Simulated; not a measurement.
## Au-Os-Os-Au stack of (100) layers: electron–phonon coupling and resistivity

The plan: relax Au-Os-Os-Au stack of (100) layers, check its phonons, and, if the lattice is stable, compute its Eliashberg function and ρ(T).

Main program and level: unnamed code; DFT LDA, scalar-relativistic, plane waves, PAW; PAW set soft_1, in the first sound run; inputs show where later runs differ.

This is a report of a sequence of runs, with most program output left out.

In doubt: the program doubts the meshes or the phonons of the coupling sums (steps 7, 10), which bears on λ, Tc and transport values.

**1. The structure**

The cell holds 4 atoms: 2 Au and 2 Os. Its edges and angles: a = 2.709 Å, b = 2.709 Å, c = 16.748 Å, α = 90.0°, β = 90.0°, γ = 90.0°. Vacuum lies along c.

**2. Quick single point**

A single point on a coarse mesh shows the starting pressure, whether the crystal is a metal and what a step costs.

input.yaml

```yaml
crystal:
  lattice:
    - [2.70946, 0.0, 0.0]
    - [0.0, 2.70946, 0.0]
    - [0.0, 0.0, 16.74764]
  atoms:
    - { symbol: Au, position: [0.0, 0.0, 0.32840452] }
    - { symbol: Os, position: [0.5, 0.5, 0.44280151] }
    - { symbol: Os, position: [0.0, 0.0, 0.55719849] }
    - { symbol: Au, position: [0.5, 0.5, 0.67159548] }
  periodic: [true, true, false]
kpoints:
  mp_grid: { grid: [6, 6, 1] }
hamiltonian:
  xc: lda
  pseudopotentials: { kind: paw, paw: { folder: soft_1 }, xc_functional: pbe }
scf:
  occupations: { method: gaussian, width: 0.1 }
output:
  forces: true
  stress: true
  eigenvalues: true
```

Command:

```sh
> dft run input.yaml --threads 4 --pin off --max-ram 12288MiB --backend cpu --events-out ev --progress --plain --runs-dir out
```

It took 3.1 s on 4 threads of Arm Neoverse V1, shared host; peak memory 0.59 GiB; 11 s of CPU time.

This step gave:

| Property | Result |
| --- | --- |
| metallic on mesh | yes |
| gap on the k-mesh | 0 eV |

**3. Rough relaxation**

The start is far from rest, so a relaxation with loose thresholds does the first part.

Edit input.yaml of step 2 so:

```diff
@@ -12,3 +12,3 @@
 kpoints:
-  mp_grid: { grid: [6, 6, 1] }
+  mp_grid: { grid: [8, 8, 1] }
 hamiltonian:
@@ -22 +22,6 @@
   eigenvalues: true
+relax:
+  adjacent_minimum: "off"
+  f_tol: 0.05
+  max_steps: 80
+  cell: { stress_2d_tol: 0.02 }
```

Run time: 24 s. Hardware: 4 threads; peak memory 0.65 GiB; 92 s of CPU time.

Relaxation path:

| step | energy less that of the first step (eV) | largest force component (eV/Å) | volume (Å³) |
| --- | --- | --- | --- |
| 1 | 0.0000 | 3.3631 | 259.11 |
| 2 | -0.3001 | 2.6610 | 260.77 |
| 3 | -0.3986 | 0.4593 | 265.40 |
| 4 | -0.4612 | 0.1293 | 260.93 |
| 5 | -0.4619 | 0.0488 | 261.03 |
| 6* | -0.4622 | 0.0489 | 261.03 |

Relaxation steps marked * repeat the geometry before them on a plane-wave basis chosen anew for their cell, so energy and pressure can jump there.

Forces are held to the 16 operations that the run works with; a distortion that breaks them can't arise in this run.

| cell as run | before | after | change |
| --- | --- | --- | --- |
| a (Å) | 2.709 | 2.719 | +0.4 % |
| b (Å) | 2.709 | 2.719 | +0.4 % |

The atoms that moved most (Å, along periodic axes as changes of fractional coordinates times the final cell, across vacuum about the mean position):

| atom | dx | dy | dz | length |
| --- | --- | --- | --- | --- |
| Os3 | 0.000 | 0.000 | -0.111 | 0.111 |
| Os2 | 0.000 | 0.000 | 0.111 | 0.111 |
| Au4 | 0.000 | 0.000 | 0.053 | 0.053 |
| Au1 | 0.000 | 0.000 | -0.053 | 0.053 |

Final coordinates:

```cif
data_structure
_symmetry_space_group_name_H-M 'P 1'
_symmetry_Int_Tables_number 1
_cell_length_a 2.7195
_cell_length_b 2.7195
_cell_length_c 35.2953
_cell_angle_alpha 90.000
_cell_angle_beta 90.000
_cell_angle_gamma 90.000
_cell_volume 261.03
loop_
_atom_site_label
_atom_site_type_symbol
_atom_site_fract_x
_atom_site_fract_y
_atom_site_fract_z
_atom_site_occupancy
Au1 Au 0.00000 0.00000 0.15434 1
Os2 Os 0.50000 0.50000 0.21326 1
Os3 Os 0.00000 0.00000 0.26124 1
Au4 Au 0.50000 0.50000 0.32016 1
```

The relaxation ends with a largest force component of 0.049 eV/Å.

**4. Relaxing cell and atoms**

Lattice constant and positions set the bands and the force constants, so the cell is relaxed first.

input.yaml, the sections that differ from step 3:

```yaml
crystal:
  lattice:
    - [2.7194931983, 0.0, 0.0]
    - [0.0, 2.7194931983, 0.0]
    - [0.0, 0.0, 35.2952772987]
  atoms:
    - { symbol: Au, position: [0.0, 0.0, 0.1543383724] }
    - { symbol: Os, position: [0.5, 0.5, 0.2132628929] }
    - { symbol: Os, position: [0.0, 0.0, 0.2612379832] }
    - { symbol: Au, position: [0.5, 0.5, 0.3201625037] }
  periodic: [true, true, false]
kpoints:
  mp_grid: { grid: [10, 10, 1] }
relax:
  adjacent_minimum: "off"
  f_tol: 0.005
  max_steps: 80
  cell: { stress_2d_tol: 0.02 }
# hamiltonian, scf, output: as in step 3
```

Elapsed: 31 s, on 4 threads; peak memory 0.68 GiB.

Little changed from the start: no atom moved by 0.005 Å and no cell edge by 0.1 %.

**5. Tight relaxation**

No force is left; the cell is relaxed once more with another smearing and tight thresholds.

input.yaml, the sections that differ from step 4:

```yaml
crystal:
  lattice:
    - [2.7193525286, 0.0, 0.0]
    - [0.0, 2.7193525286, 0.0]
    - [0.0, 0.0, 35.2952772987]
  atoms:
    - { symbol: Au, position: [0.0, 0.0, 0.1543167576] }
    - { symbol: Os, position: [0.5, 0.5, 0.2133690181] }
    - { symbol: Os, position: [0.0, 0.0, 0.261131858] }
    - { symbol: Au, position: [0.5, 0.5, 0.3201841185] }
  periodic: [true, true, false]
kpoints:
  mp_grid: { grid: [12, 12, 1] }
scf:
  occupations: { method: methfessel_paxton, width: 0.2 }
relax:
  adjacent_minimum: "off"
  f_tol: 0.001
  max_steps: 60
  cell: { stress_2d_tol: 0.002 }
# hamiltonian, output: as in step 4
```

Run time: 41 s. Hardware: 4 threads; peak memory 0.71 GiB; 2.6 min of CPU time.

Step by step:

| step | energy less that of the first step (eV) | largest force component (eV/Å) | volume (Å³) |
| --- | --- | --- | --- |
| 1 | 0.0000 | 0.0874 | 261.00 |
| 2 | 0.0002 | 0.0694 | 261.68 |
| 3 | -0.0006 | 0.0034 | 261.68 |
| 4 | -0.0006 | 0.0009 | 261.59 |
| 5 | -0.0006 | 0.0000 | 261.60 |
| 6 | -0.0007 | 0.0000 | 261.60 |

The log counts 1 steps on a newly chosen plane-wave basis, not all of them marked here; energy and pressure can jump at such steps. Relaxation step 2 was tried and not accepted.

| cell as run | before | after | change |
| --- | --- | --- | --- |
| a (Å) | 2.719 | 2.722 | +0.1 % |
| b (Å) | 2.719 | 2.722 | +0.1 % |

Final coordinates:

```cif
data_structure
_symmetry_space_group_name_H-M 'P 1'
_symmetry_Int_Tables_number 1
_cell_length_a 2.7225
_cell_length_b 2.7225
_cell_length_c 35.2953
_cell_angle_alpha 90.000
_cell_angle_beta 90.000
_cell_angle_gamma 90.000
_cell_volume 261.60
loop_
_atom_site_label
_atom_site_type_symbol
_atom_site_fract_x
_atom_site_fract_y
_atom_site_fract_z
_atom_site_occupancy
Au1 Au 0.00000 0.00000 0.15460 1
Os2 Os 0.50000 0.50000 0.21349 1
Os3 Os 0.00000 0.00000 0.26101 1
Au4 Au 0.50000 0.50000 0.31990 1
```

**6. Phonons: q 2×2×1, k 6×6×1**

Before any scattering is computed, the phonons show whether the structure is a minimum.

input.yaml, the sections that differ from step 5:

```yaml
crystal:
  lattice:
    - [2.72246169, 0.0, 0.0]
    - [0.0, 2.72246169, 0.0]
    - [0.0, 0.0, 35.2952772987]
  atoms:
    - { symbol: Au, position: [0.0, 0.0, 0.1545965085] }
    - { symbol: Os, position: [0.5, 0.5, 0.2134924009] }
    - { symbol: Os, position: [0.0, 0.0, 0.2610084752] }
    - { symbol: Au, position: [0.5, 0.5, 0.3199043676] }
  periodic: [true, true, false]
kpoints:
  mp_grid: { grid: [6, 6, 1] }
output:
  eigenvalues: true
phonons:
  method: dfpt
  qmesh: [2, 2, 1]
  temperatures: { t_max: 1000, t_step: 50 }
  qpath:
    path: [[0.0, 0.0, 0.0], [0.0, 0.5, 0.0], [0.5, 0.5, 0.0], [0.0, 0.0, 0.0]]
    npoints: 10
# hamiltonian, scf: as in step 5
# relax: removed
```

Elapsed: 3.6 min, on 4 threads; peak memory 1 GiB.

Numbers from this step:

```yaml
zero_point_energy: 0.09937 eV/cell
share_of_imaginary_modes_in_the_plain_interpolation_between_solved_wavevectors: 0.0015
highest_frequency_solved_or_plainly_interpolated: 237.7 cm⁻¹
```

Solved on the 2×2×1 mesh alone; all other wavevectors are interpolated. The phonon branches at the labelled points (cm⁻¹):

| point | branch 1 | branch 2 | branch 3 | branch 4 | branch 9 | branch 10 | branch 11 | branch 12 |
| --- | --- | --- | --- | --- | --- | --- | --- | --- |
| Γ | 0 | 0 | 0 | 52 | 142 | 197 | 197 | 236 |
| halfway | 44 | 50 | 50 | 77 | 134 | 185 | 216 | 225 |
| X | 48 | 48 | 85 | 85 | 167 | 167 | 224 | 224 |
| halfway | 94 | 94 | 116 | 116 | 176 | 176 | 226 | 226 |
| M | 102 | 102 | 150 | 150 | 165 | 165 | 238 | 238 |
| halfway | 70 | 87 | 105 | 107 | 149 | 196 | 217 | 217 |
| Γ | 0 | 0 | 0 | 52 | 142 | 197 | 197 | 236 |

Lowest modes at the softest wavevector of the mesh. The modes at q = (0.000, 0.500, 0.000) (shares of kinetic energy by element, %):

| mode | frequency (cm⁻¹) | Au % | Os % |
| --- | --- | --- | --- |
| 1 | 48.0 | 100 | 0 |
| 2 | 48.0 | 100 | 0 |
| 3 | 84.8 | 92 | 8 |
| 4 | 84.8 | 92 | 8 |
| 5 | 114.3 | 18 | 82 |
| 6 | 114.3 | 18 | 82 |

Displacements in mode 1 (48.0 cm⁻¹), the largest set to 1, in the home cell:
```
Au1 1.00 0.00 0.00
Os2 0.00 0.00 0.00
Os3 0.00 0.00 0.00
Au4 0.00 0.00 0.00
```

Displacements in mode 5 (114.3 cm⁻¹), the largest set to 1, in the home cell (x, y, z of the real part, then of the imaginary part):
```
Au1  0.00 -0.27  0.37  0.00  0.03  0.02
Os2  0.00 -0.67 -0.64  0.00 -0.03  0.07
Os3  0.00  0.43  1.00  0.00 -0.04  0.04
Au4  0.00  0.42 -0.24  0.00  0.02  0.02
```

Among the solved wavevectors the lowest mode, translations apart, is 48 cm⁻¹, so these are real on this k mesh.

**7. Coupling and resistivity: q 2×2×1, k 6×6×1, scattering 12×12×1**

The cheapest meshes give a first estimate and the cost of a run.

Edit input.yaml of step 6 so:

```diff
@@ -27 +27,6 @@
     npoints: 10
+  electrical_resistivity:
+    mesh: [12, 12, 1]
+    temperatures: [20.0, 50.0, 77.0, 100.0, 150.0, 200.0, 300.0, 400.0, 600.0, 800.0]
+  superconductivity: { mesh: [12, 12, 1], eliashberg_equations: false }
+  electron_occupations: "off"
```

The job ended after 4.2 min (4 threads; peak memory 2.5 GiB; 15 min of CPU time).

This step gave:

```yaml
cell_height: 35.30 Å
sheet_resistance_300k: 66.52 Ω/square, mean in the plane
resistivity_at_300_k: 23.48 μΩ cm, mean of the axes, of the whole cell with its vacuum
coupling_constant_lambda: 0.2957
density_of_states_at_the_fermi_level: 1.374 states/eV a spin and cell
log_mean_phonon_energy_omega_log: 11.01 meV
transport_coupling_constant_lambda_tr: 0.3202, 0.3202, 0 (xx, yy, zz)
drude_plasma_energy: 3.862, 3.862, 0 eV (xx, yy, zz), of the whole cell with its vacuum
second_moment_phonon_energy_omega: 15.68 meV
```

Some points of the scattering mesh along the symmetry lines, up to three branches each (those of largest λ), at most 39 rows; the frequencies are those of the scattering step, which can differ from the solved and plainly interpolated ones; single rows converge slowly. Mode couplings:

| q1 | q2 | q3 | branch | ħω (meV) | λ_q | half width (meV) |
| --- | --- | --- | --- | --- | --- | --- |
| 0 | 0.3333 | 0 | 3 | 8.83 | 0.0712 | 0.024 |
| 0 | 0.3333 | 0 | 5 | 13.1 | 0.0458 | 0.0339 |
| 0 | 0.3333 | 0 | 6 | 14.07 | 0.0583 | 0.0497 |
| 0.0833 | 0.5 | 0 | 1 | 7.68 | 0.0906 | 0.023 |
| 0.0833 | 0.5 | 0 | 2 | 7.68 | 0.0906 | 0.023 |
| 0.0833 | 0.5 | 0 | 5 | 14.19 | 0.0331 | 0.0288 |
| 0.4167 | 0.5 | 0 | 1 | 12.53 | 0.0166 | 0.0112 |
| 0.4167 | 0.5 | 0 | 3 | 17.51 | 0.0189 | 0.025 |
| 0.4167 | 0.5 | 0 | 4 | 17.51 | 0.0189 | 0.025 |
| 0.3333 | 0.3333 | 0 | 1 | 11.46 | 0.0407 | 0.0231 |
| 0.3333 | 0.3333 | 0 | 3 | 13.67 | 0.0892 | 0.0719 |
| 0.3333 | 0.3333 | 0 | 9 | 20.1 | 0.0229 | 0.04 |

The program warns of modes at or below zero frequency in the interpolation and leaves them out of its thermodynamic sums. Some states were left unconverged by the eigensolver. By its own test the run is not converged in the mesh. λ = 0.296 and 66.5 Ω per square at 300 K. The run's own test puts 7 % between its two finest meshes on the component of the resistivity at 300 K that moves most, so it is not converged. By the run's own test λ moves by 15 % between its two finest scattering meshes.

**8. Coupling and resistivity: q 3×3×1, k 9×9×1, scattering 12×12×1**

The next rung changes the q mesh, which sets the reach of the force constants and couplings; the k mesh of the density and its response; the phonon self-energy between the q points, now taken in.

Edit input.yaml of step 7 so:

```diff
@@ -12,3 +12,3 @@
 kpoints:
-  mp_grid: { grid: [6, 6, 1] }
+  mp_grid: { grid: [9, 9, 1] }
 hamiltonian:
@@ -22,3 +22,3 @@
   method: dfpt
-  qmesh: [2, 2, 1]
+  qmesh: [3, 3, 1]
   temperatures: { t_max: 1000, t_step: 50 }
@@ -30,3 +30,2 @@
     temperatures: [20.0, 50.0, 77.0, 100.0, 150.0, 200.0, 300.0, 400.0, 600.0, 800.0]
-  superconductivity: { mesh: [12, 12, 1], eliashberg_equations: false }
-  electron_occupations: "off"
+  superconductivity: { mesh: [12, 12, 1] }
```

Wall time 12 min (4 threads); peak memory 3.8 GiB.

This step gave:

```
zero point energy                                                              : 0.1015 eV/cell
share of imaginary modes in the plain interpolation between solved wavevectors : 0
highest frequency, solved or plainly interpolated                              : 239.8 cm⁻¹
sheet resistance 300K                                                          : 60.67 Ω/square, mean in the plane
resistivity at 300 K                                                           : 21.41 μΩ cm, mean of the axes, of the whole cell with its vacuum
coupling constant λ                                                            : 0.2891
density of states at the Fermi level                                           : 1.485 states/eV a spin and cell
log mean phonon energy ħω_log                                                  : 13.41 meV
transport coupling constant λ_tr                                               : 0.3138, 0.3138, 0 (xx, yy, zz)
Drude plasma energy                                                            : 3.849, 3.849, 0 eV (xx, yy, zz), of the whole cell with its vacuum
second-moment phonon energy ħω₂                                                : 16.47 meV
```

By its own test the run is not converged in the mesh. λ = 0.289 and 60.7 Ω per square at 300 K, against 0.296 and 66.5 in the run with q 2×2×1, k 6×6×1, scattering 12×12×1 (-2.2 % and -8.8 %). The run's own test puts 9 % between its two finest meshes on the component of the resistivity at 300 K that moves most, more than that change; on the next coarser mesh the mean ρ changes by -7.1 % between the two runs, against -8.8 % on the finest. By the run's own test λ moves by 11 % between its two finest scattering meshes.

**9. Tight relaxation (LDA+D4, PAW)**

The cell is relaxed again with the dispersion correction, whose damping is borrowed from another functional; in a dense metal this tests the correction and need not improve the cell.

This step: DFT LDA+D4, scalar-relativistic, plane waves, PAW; PAW set soft_1.

input.yaml

```yaml
crystal:
  lattice:
    - [2.7193525286, 0.0, 0.0]
    - [0.0, 2.7193525286, 0.0]
    - [0.0, 0.0, 35.2952772987]
  atoms:
    - { symbol: Au, position: [0.0, 0.0, 0.1543167576] }
    - { symbol: Os, position: [0.5, 0.5, 0.2133690181] }
    - { symbol: Os, position: [0.0, 0.0, 0.261131858] }
    - { symbol: Au, position: [0.5, 0.5, 0.3201841185] }
  periodic: [true, true, false]
kpoints:
  mp_grid: { grid: [12, 12, 1] }
hamiltonian:
  xc: lda
  dispersion: d4
  pseudopotentials: { kind: paw, paw: { folder: soft_1 }, xc_functional: pbe }
scf:
  occupations: { method: methfessel_paxton, width: 0.2 }
output:
  forces: true
  stress: true
  eigenvalues: true
relax:
  adjacent_minimum: "off"
  f_tol: 0.001
  max_steps: 60
  cell: { stress_2d_tol: 0.002 }
```

Run time: 68 s. Hardware: 4 threads; peak memory 0.71 GiB.

Step by step:

| step | energy less that of the first step (eV) | largest force component (eV/Å) | volume (Å³) |
| --- | --- | --- | --- |
| 1 | 0.0000 | 0.2349 | 261.00 |
| 2 | 0.0480 | 0.6625 | 253.91 |
| 3 | -0.0197 | 0.0264 | 257.77 |
| 4 | -0.0199 | 0.0059 | 257.39 |
| 5 | -0.0199 | 0.0011 | 257.38 |
| 6 | -0.0199 | 0.0001 | 257.38 |
| 7 | -0.0195 | 0.0001 | 257.38 |
| 8 | -0.0195 | 0.0000 | 257.38 |
| 9 | -0.0195 | 0.0000 | 257.38 |

The log counts 2 steps on a newly chosen plane-wave basis, not all of them marked here; energy and pressure can jump at such steps. Relaxation step 2 was tried and not accepted.

| cell as run | before | after | change |
| --- | --- | --- | --- |
| a (Å) | 2.719 | 2.700 | -0.7 % |
| b (Å) | 2.719 | 2.700 | -0.7 % |

The atoms that moved most (Å, along periodic axes as changes of fractional coordinates times the final cell, across vacuum about the mean position):

| atom | dx | dy | dz | length |
| --- | --- | --- | --- | --- |
| Au1 | 0.000 | 0.000 | 0.016 | 0.016 |
| Au4 | 0.000 | 0.000 | -0.016 | 0.016 |

Final coordinates:

```xyz
4
Lattice="2.7004 0.0000 0.0000 0.0000 2.7004 0.0000 0.0000 0.0000 35.2953" Properties=species:S:1:pos:R:3
Au    0.0000    0.0000    5.4628
Os    1.3502    1.3502    7.5328
Os    0.0000    0.0000    9.2148
Au    1.3502    1.3502   11.2849
```

**10. Coupling and resistivity: D4 dispersion, cold smearing of 0.4 eV**

A dispersion correction changes the cell and the soft modes.

input.yaml

```yaml
crystal:
  lattice:
    - [2.7003952668, 0.0, 0.0]
    - [0.0, 2.7003952668, 0.0]
    - [0.0, 0.0, 35.2952772987]
  atoms:
    - { symbol: Au, position: [0.0, 0.0, 0.1547733544] }
    - { symbol: Os, position: [0.5, 0.5, 0.2134228663] }
    - { symbol: Os, position: [0.0, 0.0, 0.2610780098] }
    - { symbol: Au, position: [0.5, 0.5, 0.3197275217] }
  periodic: [true, true, false]
kpoints:
  mp_grid: { grid: [6, 6, 1] }
hamiltonian:
  xc: lda
  dispersion: d4
  pseudopotentials: { kind: paw, paw: { folder: soft_1 }, xc_functional: pbe }
scf:
  occupations: { method: cold, width: 0.4 }
output:
  eigenvalues: true
phonons:
  method: dfpt
  qmesh: [2, 2, 1]
  temperatures: { t_max: 1000, t_step: 50 }
  qpath:
    path: [[0.0, 0.0, 0.0], [0.0, 0.5, 0.0], [0.5, 0.5, 0.0], [0.0, 0.0, 0.0]]
    npoints: 10
  electrical_resistivity:
    mesh: [12, 12, 1]
    temperatures: [20.0, 50.0, 77.0, 100.0, 150.0, 200.0, 300.0, 400.0, 600.0, 800.0]
  electron_occupations: "off"
```

It took 4.2 min on 4 threads; peak memory 2.5 GiB.

This step gave:

```yaml
zero_point_energy: 0.1034 eV/cell
highest_frequency_solved_or_plainly_interpolated: 242.9 cm⁻¹
sheet_resistance_300k: 58.32 Ω/square, mean in the plane
resistivity_at_300_k: 20.59 μΩ cm, mean of the axes, of the whole cell with its vacuum
coupling_constant_lambda: 0.2611
density_of_states_at_the_fermi_level: 1.281 states/eV a spin and cell
log_mean_phonon_energy_omega_log: 13.88 meV
transport_coupling_constant_lambda_tr: 0.2874, 0.2874, 0 (xx, yy, zz)
drude_plasma_energy: 3.929, 3.929, 0 eV (xx, yy, zz), of the whole cell with its vacuum
second_moment_phonon_energy_omega: 16.96 meV, from the broadened α²F curve
```

Some points of the scattering mesh along the symmetry lines, up to three branches each (those of largest λ), at most 39 rows; the frequencies are those of the scattering step, which can differ from the solved and plainly interpolated ones; single rows converge slowly. Mode couplings:

| q1 | q2 | q3 | branch | ħω (meV) | λ_q | half width (meV) |
| --- | --- | --- | --- | --- | --- | --- |
| 0 | 0.3333 | 0 | 3 | 10.21 | 0.058 | 0.0243 |
| 0 | 0.3333 | 0 | 5 | 13.49 | 0.0499 | 0.0365 |
| 0 | 0.3333 | 0 | 6 | 14.64 | 0.0512 | 0.0441 |
| 0.0833 | 0.5 | 0 | 1 | 8.21 | 0.0725 | 0.0197 |
| 0.0833 | 0.5 | 0 | 2 | 8.21 | 0.0725 | 0.0197 |
| 0.0833 | 0.5 | 0 | 5 | 14.86 | 0.0301 | 0.0267 |
| 0.4167 | 0.5 | 0 | 1 | 12.45 | 0.0181 | 0.0113 |
| 0.4167 | 0.5 | 0 | 3 | 18.03 | 0.023 | 0.0301 |
| 0.4167 | 0.5 | 0 | 4 | 18.03 | 0.023 | 0.0301 |
| 0.3333 | 0.3333 | 0 | 2 | 12.09 | 0.0264 | 0.0155 |
| 0.3333 | 0.3333 | 0 | 3 | 14 | 0.11 | 0.0865 |
| 0.3333 | 0.3333 | 0 | 9 | 20.54 | 0.0299 | 0.0508 |

The program warns of modes at or below zero frequency in the interpolation and leaves them out of its thermodynamic sums. Some states were left unconverged by the eigensolver. By its own test the run is not converged in the mesh. λ = 0.261 and 58.3 Ω per square at 300 K, against 0.296 and 66.5 in the run with q 2×2×1, k 6×6×1, scattering 12×12×1 (-11.7 % and -12.3 %). By the run's own test λ moves by 22 % between its two finest scattering meshes. A setting like this serves as a test and not for results.

[end of part 1 of 2]

[Logs are printed without paths, hosts, clocks, repeated set-up lines and the standing remarks that a program may print on its own settings, such as how far it seeks lower states.]

[Hosts, paths, dates, database ids (printed as entryN), source tags and the programs' standing remarks are cut or masked in the printed files.]
